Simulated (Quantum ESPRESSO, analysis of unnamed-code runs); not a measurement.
# Cost and accuracy of the highest mode of the displaced atoms of Mg_Al-H in AlN (P6_3mc) (Quantum ESPRESSO)

How far must the settings be pushed before the highest mode of the displaced atoms of Mg_Al-H (0) in AlN (P6_3mc) settles, and what does each step cost?

Plane-wave DFT in Quantum ESPRESSO 7.5 at the zone centre of each supercell, on GBRV ultrasoft potentials unless a row says otherwise, each set-up with its own host cell. After a relaxation a few atoms at the defect (those nearest to its light atom or its centre) are displaced by ±0.015 Å, the others held, and the harmonic modes are solved from the forces. Times come from shared hosts of several kinds and count the displaced-atom runs alone. These are calculated values, not measurements.

In the base set-up the atom that carries the highest mode (H) ends with N at 1.05, Al at 1.99, Al at 1.99, Al at 2.07, N at 2.13 and N at 2.13 Å as nearest neighbours. The structures are local minima reached from one kind of start; other sites or distortions can lie lower, and none is compared here.

**1. Size of the cell**

Images of the defect overlap, and the zone centre samples the host's bands coarsely; both fade as cells grow, though unevenly, since the sampling depends on the cell's shape. All at LDA, 45 Ry.

| host atoms (repeat) | highest modes (cm⁻¹) | highest lies on | atoms displaced | wall time × threads | note |
| --- | --- | --- | --- | --- | --- |
| 32 (6.2 Å) | 3237, 1040, 970 | H33, share 0.94 | 4 | 2.8 min × 4 |  |
| 48 (6.2 Å) | 3141, 1033, 989 | H49, share 0.94 | 6 | 7.5 min × 4 |  |
| 72 (9.3 Å) | 3167, 992, 967 | H73, share 0.94 | 7 | 19 min × 4 |  |
| 96 (9.9 Å) | 3104, 970, 967 | H97, share 0.94 | 4 | 17 min × 4 |  |
| 128 (11.7 Å) | 3115, 982, 974 | H129, share 0.94 | 7 | 67 min × 4 |  |

Over cells of 32 to 128 atoms the highest mode of the displaced atoms lies between 3104 and 3237 cm⁻¹, ends at 3115 and is still moving by 11 cm⁻¹ between the last two steps. It doesn't move in one direction.

**2. Plane-wave cutoff**

Host cell and all else are run anew at each cutoff; differences of energies settle sooner than total energies. 96 host atoms, LDA.

| cutoff (Ry), host volume an atom (Å³) | highest modes (cm⁻¹) | highest lies on | atoms displaced | wall time × threads | note |
| --- | --- | --- | --- | --- | --- |
| 25 (9.66) | 3047, 1015, 1001 | H97, share 0.94 | 4 | 4.5 min × 4 |  |
| 31 (10.10) | 3096, 977, 974 | H97, share 0.94 | 4 | 15 min × 4 |  |
| 38 (10.25) | 3103, 970, 967 | H97, share 0.94 | 4 | 14 min × 4 |  |
| 45 (10.26) | 3104, 970, 967 | H97, share 0.94 | 4 | 17 min × 4 |  |
| 58 (10.25) | 3105, 970, 967 | H97, share 0.94 | 4 | 27 min × 4 |  |

Against the cutoff it is within about 10 cm⁻¹ of the last value from 31 Ry on. The lowest cutoff compared, 25 Ry, is off by 58 cm⁻¹. Its host cell is 6 % smaller than at the highest, so the spread mixes the basis error with a changed crystal.

**3. Functional**

Each functional has its own host cell and relaxed structures. 96 host atoms.

| functional | highest modes (cm⁻¹) | highest lies on | atoms displaced | wall time × threads | note |
| --- | --- | --- | --- | --- | --- |
| LDA | 3104, 970, 967 | H97, share 0.94 | 4 | 17 min × 4 |  |
| PBE | 3185, 959, 953 | H97, share 0.94 | 5 | 23 min × 4 |  |

The functionals span 81 cm⁻¹, from LDA (3104) to PBE (3185).

**4. Results**

```json
{
  "highest mode of the displaced atoms, largest cell compared (128 atoms, LDA)": "3115 cm⁻¹",
  "spread over the cutoffs": "58 cm⁻¹",
  "spread over these functionals": "81 cm⁻¹"
}
```

Among the rows shown, the highest mode of the displaced atoms spans, largest first: the cell (size and shape) (133 cm⁻¹), the local or semilocal functional (81 cm⁻¹) and the cutoff (58 cm⁻¹). Each range rests on a few rows, one of which can set it, so near ranges are not ranked by this. Harmonic modes with the far atoms held. The modes aren't set against the host's spectrum here; a mode inside it is discrete only because the far atoms are held. The number of displaced atoms differs between some rows, which moves the lower modes more than the highest.

Measured cost of this study's runs, whether or not they are used above (Quantum ESPRESSO's pw.x), on shared hosts:

| run | level | formula | atoms | k-mesh | cutoff | hardware | runs | wall time |
| --- | --- | --- | --- | --- | --- | --- | --- | --- |
| cell relaxation | LDA | AlN | 4 | 8×8×4 | 340.1 eV to 517 eV | 4 MPI ranks of Arm Neoverse V2 | 2 | 5.4 to 8.2 s each |
| relaxation of atoms | LDA | MgAl47HN48 | 97 | – | 340.1 eV to 517 eV | 4 MPI ranks of Arm Neoverse V2 | 2 | 2.8 to 9 min each |
| SCF | LDA | MgAl47HN48 | 97 | – | 340.1 eV to 517 eV | 4 MPI ranks of Arm Neoverse V2 | 48 | 10 to 40 s each |
| cell relaxation | LDA | AlN | 4 | 8×8×4 | 612.3 eV to 789.1 eV | 4 MPI ranks of Arm Neoverse V1 | 6 | 9.7 to 16 s each |
| relaxation of atoms | LDA | various | 33 to 129 | – | 612.3 eV to 789.1 eV | 4 MPI ranks of Arm Neoverse V1 | 6 | 94 s to 23 min each |
| SCF | LDA | various | 33 to 129 | – | 612.3 eV to 789.1 eV | 4 MPI ranks of Arm Neoverse V1 | 192 | 6.4 s to 1.9 min each |
| cell relaxation | LDA | AlN | 4 | 8×8×4 | 421.8 eV | 4 MPI ranks of Intel Xeon Platinum 8259CL at 2.50GHz (Skylake/Cascade Lake) | 1 | 14 s |
| relaxation of atoms | LDA | MgAl47HN48 | 97 | – | 421.8 eV | 4 MPI ranks of Intel Xeon Platinum 8259CL at 2.50GHz (Skylake/Cascade Lake) | 1 | 8.6 min |
| SCF | LDA | MgAl47HN48 | 97 | – | 421.8 eV | 4 MPI ranks of Intel Xeon Platinum 8259CL at 2.50GHz (Skylake/Cascade Lake) | 24 | 32 to 43 s each |
| cell relaxation | PBE | AlN | 4 | 8×8×4 | 612.3 eV | 4 MPI ranks of Arm Neoverse V1 | 1 | 14 s |
| relaxation of atoms | PBE | MgAl47HN48 | 97 | – | 612.3 eV | 4 MPI ranks of Arm Neoverse V1 | 1 | 9.9 min |
| SCF | PBE | MgAl47HN48 | 97 | – | 612.3 eV | 4 MPI ranks of Arm Neoverse V1 | 30 | 38 to 51 s each |

[Logs are printed without paths, hosts, clocks, repeated set-up lines and the standing remarks that a program may print on its own settings, such as how far it seeks lower states.]

[Hosts, paths, dates, database ids (printed as entryN), source tags and the programs' standing remarks are cut or masked in the printed files.]
